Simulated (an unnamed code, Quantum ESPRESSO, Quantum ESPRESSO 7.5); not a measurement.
**STM maps of Y2COS MXene, 1 layer**

What would a tunnelling microscope show on Y2COS MXene, 1 layer at either bias?

Calculated with Quantum ESPRESSO 7.5; plane-wave DFT, PBE, GBRV ultrasoft pseudopotentials (geometry and cross-check by the unnamed code with PAW datasets; geometry under PBE).

## (1) Set-up

The cell holds 5 atoms: 1 S, 2 Y, 1 C and 1 O. Its edges and angles: a = 3.478 Å, b = 3.478 Å, c = 21.897 Å, α = 90.0°, β = 90.0°, γ = 120.0°. It derives from Y2COS. Vacuum lies along c.

## (2) Relaxation with the unnamed code

The geometry comes first, from a plane-wave PAW code, so that the later runs on this slab share one structure.

Input file input.yaml:

```yaml
crystal:
  lattice:
    - [3.47776, 0.0, 0.0]
    - [-1.73888, 3.0118285083, 0.0]
    - [0.0, 0.0, 21.8972203095]
  atoms:
    - { symbol: S, position: [0.3333333333, 0.6666666667, 0.3653431754] }
    - { symbol: "Y", position: [0.6666666667, 0.3333333333, 0.451823211] }
    - { symbol: C, position: [0.0, 0.0, 0.514490135] }
    - { symbol: "Y", position: [0.3333333333, 0.6666666667, 0.577157059] }
    - { symbol: O, position: [0.6666666667, 0.3333333333, 0.6346568246] }
kpoints:
  mp_grid: { grid: [12, 12, 1] }
hamiltonian:
  xc: pbe
scf:
  occupations: { method: fermi_dirac, width: 0.05 }
  convergence: { dr2_threshold: 1.0e-08 }
relax:
  f_tol: 0.02
output:
  write_potential: true
  write_density: true
  volumetric_format: npy
```

On the command line:

```
> dft run input.yaml --threads 4 --pin off --max-ram 8192MiB --backend cpu --events-out ev --progress --plain --runs-dir out
```

Numbers of over 12 decimals in the logs are rounded to 6 here.

The program printed:

```text
Engine: dft, aarch64-unknown-linux-gnu
Pseudopotentials: kind: paw
Pseudopotential: S, paw, valence charge 6, recommended cutoff 420 eV (normal), S.paw
Pseudopotential: Y, paw, valence charge 11, recommended cutoff 420 eV (normal), Y.paw
Pseudopotential: C, paw, valence charge 4, recommended cutoff 420 eV (normal), C.paw
Pseudopotential: O, paw, valence charge 6, recommended cutoff 420 eV (normal), O.paw
Functional definition: PBE
  parameter kappa = 0.804
  parameter beta = 0.066725
  exchange = pbe_x(kappa = kappa, mu = beta*pi^2/3)
  correlation = pbe_c(beta = beta)
Crystal: 5 atoms, lattice volume = 229.361 Å³
Basis set: ecut = 420 eV, 4495 PW (Γ), exchange–correlation on 48×48×300 points (8 copies of the dense FFT grid, shifted against one another)
Bands: 24, of which v1, the nominal top of the filled ones, is band 19 counted from 1 (18 counted from 0)
Symmetry: 6 space group operations
Space group: P3m1 (ITA 156), of the structure as read, at distance tolerance 6.1e-5 Å
k-points: 19 of 144 (time reversal used)
Non-local potential: S, projectors of the file, l = 0: 2, l = 1: 2, l = 2: 2
Non-local potential: Y, projectors of the file, l = 0: 3, l = 1: 2, l = 2: 2, l = 3: 1
Non-local potential: C, projectors of the file, l = 0: 2, l = 1: 2, l = 2: 1
Non-local potential: O, projectors of the file, l = 0: 2, l = 1: 2, l = 2: 1
PAW form: soft (Blöchl's): semilocal exchange-correlation on the pseudo side does not see the compensation charge
PAW one-centre angular grid: S, 110 points (default); XC on 64 Gauss nodes
PAW one-centre angular grid: Y, 590 points (default); XC on 64 Gauss nodes
PAW one-centre angular grid: C, 110 points (default); XC on 64 Gauss nodes
PAW one-centre angular grid: O, 110 points (default); XC on 64 Gauss nodes
Initial density: superposition of atomic densities (neutral atoms: chi_scale 0, normalization atom), corrected by the library's trained network
Initial wavefunctions: pseudopotential atomic-orbital guess
Functional: x = pbe(κ = 0.804, μ = 0.219515), c = pbe(β = 0.066725)
SCF iter   1: F=—  HF=-9420.185826 eV  |F-HF|=—  |Δ(HF+E_count)|=         —  Δρ=2.36e-2  dr2=1.59e1  ethr=1.77e-3  ⟨swp⟩=8.7  Hψ=2642  notcnv=0
preconditioner: auto → LDOS  [metal: Δε(μ)=0.037 eV  Ē_g=13.705 eV  σ=0.050 eV  W_gap=0.18  n_scr=14 (ndim 8)  ℏωp=14.3 eV  f_vac=0.595  D(μ)=4.57/eV (n_scr^D=12)  β→1.0]
SCF iter   2: F=—  HF=-9419.875123 eV  |F-HF|=—  |Δ(HF+E_count)|=   3.11e-1  Δρ=1.46e-2  dr2=7.66e-1  ethr=1.77e-3  ⟨swp⟩=3.1  Hψ=936  notcnv=0
SCF iter   3: F=—  HF=-9419.774641 eV  |F-HF|=—  |Δ(HF+E_count)|=   1.00e-1  Δρ=5.63e-3  dr2=1.82e-1  ethr=1.77e-3  ⟨swp⟩=1.6  Hψ=478  notcnv=0
SCF iter   4: F=—  HF=-9419.758343 eV  |F-HF|=—  |Δ(HF+E_count)|=   1.63e-2  Δρ=1.42e-3  dr2=9.52e-3  ethr=4.78e-4  ⟨swp⟩=2.0  Hψ=812  notcnv=0
SCF iter   5: F=—  HF=-9419.756134 eV  |F-HF|=—  |Δ(HF+E_count)|=   2.21e-3  Δρ=5.76e-4  dr2=2.04e-3  ethr=2.50e-5  ⟨swp⟩=2.0  Hψ=657  notcnv=0
SCF iter   6: F=—  HF=-9419.756107 eV  |F-HF|=—  |Δ(HF+E_count)|=   2.75e-5  Δρ=2.40e-4  dr2=3.25e-4  ethr=5.36e-6  ⟨swp⟩=1.5  Hψ=504  notcnv=0
SCF iter   7: F=—  HF=-9419.756114 eV  |F-HF|=—  |Δ(HF+E_count)|=   7.63e-6  Δρ=7.79e-5  dr2=4.87e-5  ethr=8.56e-7  ⟨swp⟩=2.2  Hψ=674  notcnv=0
SCF iter   8: F=—  HF=-9419.756100 eV  |F-HF|=—  |Δ(HF+E_count)|=   1.41e-5  Δρ=4.82e-5  dr2=1.87e-5  ethr=1.28e-7  ⟨swp⟩=1.3  Hψ=486  notcnv=0
SCF iter   9: F=—  HF=-9419.756100 eV  |F-HF|=—  |Δ(HF+E_count)|=   3.75e-7  Δρ=2.07e-5  dr2=3.46e-6  ethr=4.91e-8  ⟨swp⟩=1.1  Hψ=458  notcnv=0
SCF iter  10: F=—  HF=-9419.756137 eV  |F-HF|=—  |Δ(HF+E_count)|=   3.62e-5  Δρ=1.96e-6  dr2=1.23e-8  ethr=9.11e-9  ⟨swp⟩=1.9  Hψ=560  notcnv=0
SCF iter  11: F=-9419.756137 eV  HF=-9419.756137 eV  |F-HF|=3.76e-9  |Δ(HF+E_count)|=   4.83e-8  Δρ=6.26e-7  dr2=2.12e-9  ethr=2.63e-11  ⟨swp⟩=9.9  Hψ=3361  notcnv=0
SCF 1 converged in 11 iterations: F = -9419.756137 eV  dr2 = 2.12e-9
  greatest PAW one-centre occupation: 0.993 electrons in one spin orbital (limit 2), on the Y atom at site 3 (counted from 0), in its partial waves of l = 0
relax step   1: F+E_penalty+E_count = -9419.75613676 eV  Δ(F+E_penalty+E_count) = +0.000e0 eV  max|allowed force component| = 5.500e0 eV/Å  Δτ_max = 0.0000 Å  (11 SCF iters, accepted)
Initial density: handed on by an earlier stage of this run
Initial wavefunctions: those handed on with the density
SCF iter   1: F=—  HF=-9421.449047 eV  |F-HF|=—  |Δ(HF+E_count)|=         —  Δρ=2.81e-2  dr2=6.80e0  ethr=3.10e-3  ⟨swp⟩=5.6  Hψ=1524  notcnv=0
preconditioner: auto → LDOS  [metal: Δε(μ)=0.049 eV  Ē_g=14.028 eV  σ=0.050 eV  W_gap=0.23  n_scr=14 (ndim 8)  ℏωp=14.3 eV  f_vac=0.591  D(μ)=3.49/eV (n_scr^D=10)  β→1.0]
SCF iter   2: F=—  HF=-9421.121792 eV  |F-HF|=—  |Δ(HF+E_count)|=   3.27e-1  Δρ=1.79e-2  dr2=3.32e0  ethr=3.10e-3  ⟨swp⟩=3.1  Hψ=972  notcnv=0
SCF iter   3: F=—  HF=-9420.952665 eV  |F-HF|=—  |Δ(HF+E_count)|=   1.69e-1  Δρ=6.97e-3  dr2=4.54e-1  ethr=3.10e-3  ⟨swp⟩=2.5  Hψ=826  notcnv=0
SCF iter   4: F=—  HF=-9420.926242 eV  |F-HF|=—  |Δ(HF+E_count)|=   2.64e-2  Δρ=3.45e-3  dr2=5.70e-2  ethr=1.19e-3  ⟨swp⟩=1.2  Hψ=470  notcnv=0
SCF iter   5: F=—  HF=-9420.921359 eV  |F-HF|=—  |Δ(HF+E_count)|=   4.88e-3  Δρ=7.70e-4  dr2=1.18e-2  ethr=1.50e-4  ⟨swp⟩=2.3  Hψ=663  notcnv=0
SCF iter   6: F=—  HF=-9420.921292 eV  |F-HF|=—  |Δ(HF+E_count)|=   6.77e-5  Δρ=3.44e-4  dr2=2.42e-3  ethr=3.11e-5  ⟨swp⟩=1.1  Hψ=576  notcnv=0
SCF iter   7: F=—  HF=-9420.921170 eV  |F-HF|=—  |Δ(HF+E_count)|=   1.22e-4  Δρ=6.94e-5  dr2=3.31e-5  ethr=6.36e-6  ⟨swp⟩=2.0  Hψ=610  notcnv=0
SCF iter   8: F=—  HF=-9420.921199 eV  |F-HF|=—  |Δ(HF+E_count)|=   2.93e-5  Δρ=2.26e-5  dr2=4.33e-6  ethr=8.71e-8  ⟨swp⟩=2.1  Hψ=758  notcnv=0
SCF iter   9: F=—  HF=-9420.921233 eV  |F-HF|=—  |Δ(HF+E_count)|=   3.42e-5  Δρ=7.83e-6  dr2=4.01e-7  ethr=1.14e-8  ⟨swp⟩=2.3  Hψ=790  notcnv=0
SCF iter  10: F=—  HF=-9420.921233 eV  |F-HF|=—  |Δ(HF+E_count)|=   2.05e-7  Δρ=1.86e-6  dr2=2.09e-8  ethr=1.05e-9  ⟨swp⟩=2.2  Hψ=737  notcnv=0
SCF iter  11: F=-9420.921233 eV  HF=-9420.921233 eV  |F-HF|=4.22e-9  |Δ(HF+E_count)|=   3.92e-8  Δρ=5.46e-7  dr2=1.58e-9  ethr=2.63e-11  ⟨swp⟩=9.1  Hψ=3148  notcnv=0
SCF 2 converged in 11 iterations: F = -9420.921233 eV  dr2 = 1.58e-9
relax step   2: F+E_penalty+E_count = -9420.92123349 eV  Δ(F+E_penalty+E_count) = -1.165e0 eV  max|allowed force component| = 2.692e0 eV/Å  Δτ_max = 0.1949 Å  (11 SCF iters, accepted)
SCF iter   1: F=—  HF=-9421.508558 eV  |F-HF|=—  |Δ(HF+E_count)|=         —  Δρ=1.78e-2  dr2=3.54e0  ethr=3.10e-3  ⟨swp⟩=5.7  Hψ=1586  notcnv=0
preconditioner: auto → LDOS  [metal: Δε(μ)=0.063 eV  Ē_g=14.195 eV  σ=0.050 eV  W_gap=0.30  n_scr=14 (ndim 8)  ℏωp=14.3 eV  f_vac=0.593  D(μ)=2.69/eV (n_scr^D=10)  β→1.0]
SCF iter   2: F=—  HF=-9421.355354 eV  |F-HF|=—  |Δ(HF+E_count)|=   1.53e-1  Δρ=1.71e-2  dr2=2.18e0  ethr=3.10e-3  ⟨swp⟩=3.5  Hψ=985  notcnv=0
SCF iter   3: F=—  HF=-9421.179049 eV  |F-HF|=—  |Δ(HF+E_count)|=   1.76e-1  Δρ=3.21e-3  dr2=1.48e-1  ethr=3.10e-3  ⟨swp⟩=2.6  Hψ=744  notcnv=0
SCF iter   4: F=—  HF=-9421.174975 eV  |F-HF|=—  |Δ(HF+E_count)|=   4.07e-3  Δρ=1.38e-3  dr2=7.49e-3  ethr=3.89e-4  ⟨swp⟩=2.3  Hψ=636  notcnv=0
SCF iter   5: F=—  HF=-9421.174277 eV  |F-HF|=—  |Δ(HF+E_count)|=   6.97e-4  Δρ=4.11e-4  dr2=6.12e-4  ethr=1.97e-5  ⟨swp⟩=2.0  Hψ=717  notcnv=0
SCF iter   6: F=—  HF=-9421.174343 eV  |F-HF|=—  |Δ(HF+E_count)|=   6.55e-5  Δρ=1.38e-4  dr2=1.44e-4  ethr=1.61e-6  ⟨swp⟩=2.6  Hψ=751  notcnv=0
SCF iter   7: F=—  HF=-9421.174358 eV  |F-HF|=—  |Δ(HF+E_count)|=   1.57e-5  Δρ=3.44e-5  dr2=3.60e-6  ethr=3.79e-7  ⟨swp⟩=2.3  Hψ=613  notcnv=0
SCF iter   8: F=—  HF=-9421.174335 eV  |F-HF|=—  |Δ(HF+E_count)|=   2.36e-5  Δρ=1.04e-5  dr2=7.20e-7  ethr=9.48e-9  ⟨swp⟩=2.0  Hψ=714  notcnv=0
SCF iter   9: F=—  HF=-9421.174335 eV  |F-HF|=—  |Δ(HF+E_count)|=   2.21e-7  Δρ=4.14e-6  dr2=1.59e-7  ethr=1.89e-9  ⟨swp⟩=2.1  Hψ=554  notcnv=0
SCF iter  10: F=—  HF=-9421.174335 eV  |F-HF|=—  |Δ(HF+E_count)|=   3.19e-8  Δρ=1.22e-6  dr2=1.31e-8  ethr=4.17e-10  ⟨swp⟩=2.0  Hψ=603  notcnv=0
SCF iter  11: F=-9421.174335 eV  HF=-9421.174335 eV  |F-HF|=1.56e-9  |Δ(HF+E_count)|=   3.04e-8  Δρ=4.50e-7  dr2=8.32e-10  ethr=2.63e-11  ⟨swp⟩=9.1  Hψ=3025  notcnv=0
SCF 3 converged in 11 iterations: F = -9421.174335 eV  dr2 = 8.32e-10
relax step   3: F+E_penalty+E_count = -9421.17433514 eV  Δ(F+E_penalty+E_count) = -2.531e-1 eV  max|allowed force component| = 8.346e-1 eV/Å  Δτ_max = 0.1804 Å  (11 SCF iters, accepted)
[...]
relax step   4: F+E_penalty+E_count = -9421.22406748 eV  Δ(F+E_penalty+E_count) = -4.973e-2 eV  max|allowed force component| = 1.979e-1 eV/Å  Δτ_max = 0.0800 Å  (10 SCF iters, accepted)
SCF iter   1: F=—  HF=-9421.226825 eV  |F-HF|=—  |Δ(HF+E_count)|=         —  Δρ=6.49e-4  dr2=1.97e-3  ethr=8.90e-5  ⟨swp⟩=2.3  Hψ=1013  notcnv=0
preconditioner: auto → LDOS  [metal: Δε(μ)=0.121 eV  Ē_g=13.995 eV  σ=0.050 eV  W_gap=0.43  n_scr=14 (ndim 8)  ℏωp=14.3 eV  f_vac=0.594  D(μ)=3.12/eV (n_scr^D=10)  β→1.0]
SCF iter   2: F=—  HF=-9421.226393 eV  |F-HF|=—  |Δ(HF+E_count)|=   4.33e-4  Δρ=6.61e-4  dr2=1.06e-3  ethr=5.19e-6  ⟨swp⟩=2.3  Hψ=1007  notcnv=0
SCF iter   3: F=—  HF=-9421.226099 eV  |F-HF|=—  |Δ(HF+E_count)|=   2.93e-4  Δρ=1.02e-4  dr2=4.09e-5  ethr=2.78e-6  ⟨swp⟩=2.0  Hψ=783  notcnv=0
SCF iter   4: F=—  HF=-9421.226085 eV  |F-HF|=—  |Δ(HF+E_count)|=   1.47e-5  Δρ=3.96e-5  dr2=6.87e-6  ethr=1.08e-7  ⟨swp⟩=2.0  Hψ=777  notcnv=0
SCF iter   5: F=—  HF=-9421.226119 eV  |F-HF|=—  |Δ(HF+E_count)|=   3.47e-5  Δρ=9.89e-6  dr2=7.47e-7  ethr=1.81e-8  ⟨swp⟩=2.0  Hψ=599  notcnv=0
SCF iter   6: F=—  HF=-9421.226120 eV  |F-HF|=—  |Δ(HF+E_count)|=   2.50e-7  Δρ=4.79e-6  dr2=1.03e-7  ethr=1.97e-9  ⟨swp⟩=2.1  Hψ=717  notcnv=0
SCF iter   7: F=-9421.226120 eV  HF=-9421.226120 eV  |F-HF|=2.07e-8  |Δ(HF+E_count)|=   3.84e-8  Δρ=1.35e-6  dr2=7.79e-9  ethr=2.63e-11  ⟨swp⟩=7.9  Hψ=3472  notcnv=0
SCF 5 converged in 7 iterations: F = -9421.226120 eV  dr2 = 7.79e-9
relax step   5: F+E_penalty+E_count = -9421.22611974 eV  Δ(F+E_penalty+E_count) = -2.052e-3 eV  max|allowed force component| = 7.335e-3 eV/Å  Δτ_max = 0.0112 Å  (7 SCF iters, accepted)
NSCF: frozen V_eff on 19 k-points
the band table was solved once a step of the walk had ended and its energy, with any forces and stress, was formed, with the checks that follow a solve (2637 applications of the Hamiltonian). They found nothing against the state; the energy, forces and stress were not computed again (output.eigenvalues in the input reference)
WARN: The output density's exchange-correlation potential varies sharply where the density is thin. Do not read a vacuum level from v_tot or v_xc, or from such a field of the output density. On a cell that repeats whose density bears no net charge and no dipole along the vacuum's axis use v_es (v_loc + v_h of the components); under efield.dipole_correction with no amplitude use v_es + v_field, which holds any externa [...]
SCF converged after 7 iterations
Free energy (F): -9421.226120 eV
Harris-Foulkes:  -9421.226120 eV  (|F-HF|=2.07e-8)
Internal energy: -9421.199814 eV  (E = F + TS)
E sigma→0 (E₀):  -9421.212967 eV
Entropy (-TS):   -0.026306 eV (-5.261 meV/atom)
Fermi energy:    -0.684842 eV
--- Per-component energies (eV) ---
  E_band       = -535.423423
  E_kinetic    = 982.763866
  E_local      = -21952.772954  (includes V_loc(G=0)·N_el)
  E_nonlocal   = 203.776465
  E_hartree    = 10512.913884
  E_xc         = -567.943185
  E_vxc        = -642.236214  (∫ρ·V_xc dr)
  E_paw        = -6507.516884  (= ΣΔE_a)
  E_vpaw       = -152.783456  (= ΣTr[D̂ρ^β])
  E_aug_tail   = 0.002455  (compensation charges beyond the density's cutoff)
  E_ewald      = 7907.576539
  E_smearing   = -0.026306  (= −TS)
  E_closure    = -0.000000  (closes the sum)
  Σ components = -9421.226120   (vs F -9421.226120, Δ=0.00e0)
--- Forces (eV/Å), atoms counted from 1 ---
  atom   1  S      0.00000000     0.00000000     0.00286990
  atom   2  Y      0.00000000    -0.00000000     0.00059419
  atom   3  C      0.00000000     0.00000000    -0.00733297
  atom   4  Y      0.00000000    -0.00000000    -0.00196476
  atom   5  O      0.00000000     0.00000000     0.00584519
  max |Σ_I F_I| component: 1.16e-5 eV/Å
--- Band table (eV; the first three rows and the last of 19) ---
  k-point 0: bands = [... 15 lower, -1.1272, -1.1272, -0.9664, 0.4234, 0.4234, 2.9901, 3.7303, 3.7303, ... 1 higher]
  k-point 1: bands = [... 15 lower, -1.5517, -1.1138, -0.6346, 0.0082, 0.2926, 3.0443, 3.6220, 3.8878, ... 1 higher]
  k-point 2: bands = [... 15 lower, -1.9213, -1.1060, -0.9486, -0.4472, 0.0233, 2.7923, 3.7310, 4.2337, ... 1 higher]
  k-point 18: bands = [... 15 lower, -2.5644, -2.2190, -1.8593, -1.4320, -1.1951, 3.4002, 4.3262, 4.5833, ... 1 higher]
--- Relaxed structure (5 steps of the walk, 5 accepted, 0 SCFs on fresh bases) ---
  F+E_penalty+E_count = -9421.22611974 eV   max|allowed force component| = 7.335e-3 eV/Å
  atoms:
    - { symbol: S, position: [0.333333, 0.666667, 0.365761] }
    - { symbol: Y, position: [0.666667, 0.333333, 0.445469] }
    - { symbol: C, position: [-2.146562484909152e-18, 0, 0.509884] }
    - { symbol: Y, position: [0.333333, 0.666667, 0.593688] }
    - { symbol: O, position: [0.666667, 0.333333, 0.628668] }
```

The job ended after 15 s (4 threads of Arm Neoverse V1, shared host; peak memory 0.54 GiB; 57 s of CPU time).

The steps of the relaxation:

| step | energy less that of the first step (eV) | largest force component (eV/Å) |
| --- | --- | --- |
| 1 | 0.0000 | 5.5004 |
| 2 | -1.1651 | 2.6924 |
| 3 | -1.4182 | 0.8346 |
| 4 | -1.4679 | 0.1979 |
| 5 | -1.4700 | 0.0073 |

The atoms that moved most (Å):

| atom | dx | dy | dz | length |
| --- | --- | --- | --- | --- |
| Y4 | 0.000 | 0.000 | 0.362 | 0.362 |
| Y2 | 0.000 | 0.000 | -0.139 | 0.139 |
| O5 | 0.000 | 0.000 | -0.131 | 0.131 |
| C3 | 0.000 | 0.000 | -0.101 | 0.101 |
| S1 | 0.000 | 0.000 | 0.009 | 0.009 |

Final coordinates:

```xyz
5
Lattice="3.4778 0.0000 0.0000 -1.7389 3.0118 0.0000 0.0000 0.0000 21.8972" Properties=species:S:1:pos:R:3
S     0.0000    2.0079    8.0091
Y     1.7389    1.0039    9.7545
C     0.0000    0.0000   11.1650
Y     0.0000    2.0079   13.0001
O     1.7389    1.0039   13.7661
```

The relaxation lowers the energy by 294 meV an atom.

This step gave:

* free energy: -9421.2261 eV
* energy at zero smearing: -9421.2130 eV
* smearing term TS: 0.02631 eV
* Fermi energy: -0.6848 eV
* symmetry operations: 6

[end of part 1 of 4]

[Logs are printed without paths, hosts, clocks, repeated set-up lines and the standing remarks that a program may print on its own settings, such as how far it seeks lower states.]

[Hosts, paths, dates, database ids (printed as entryN), source tags and the programs' standing remarks are cut or masked in the printed files.]

[Maps of the electrostatic potential energy from the unnamed code leave out the sawtooth potential of an applied field or a dipole correction, so their vacuum need not be flat; planar profiles and work functions include it.]
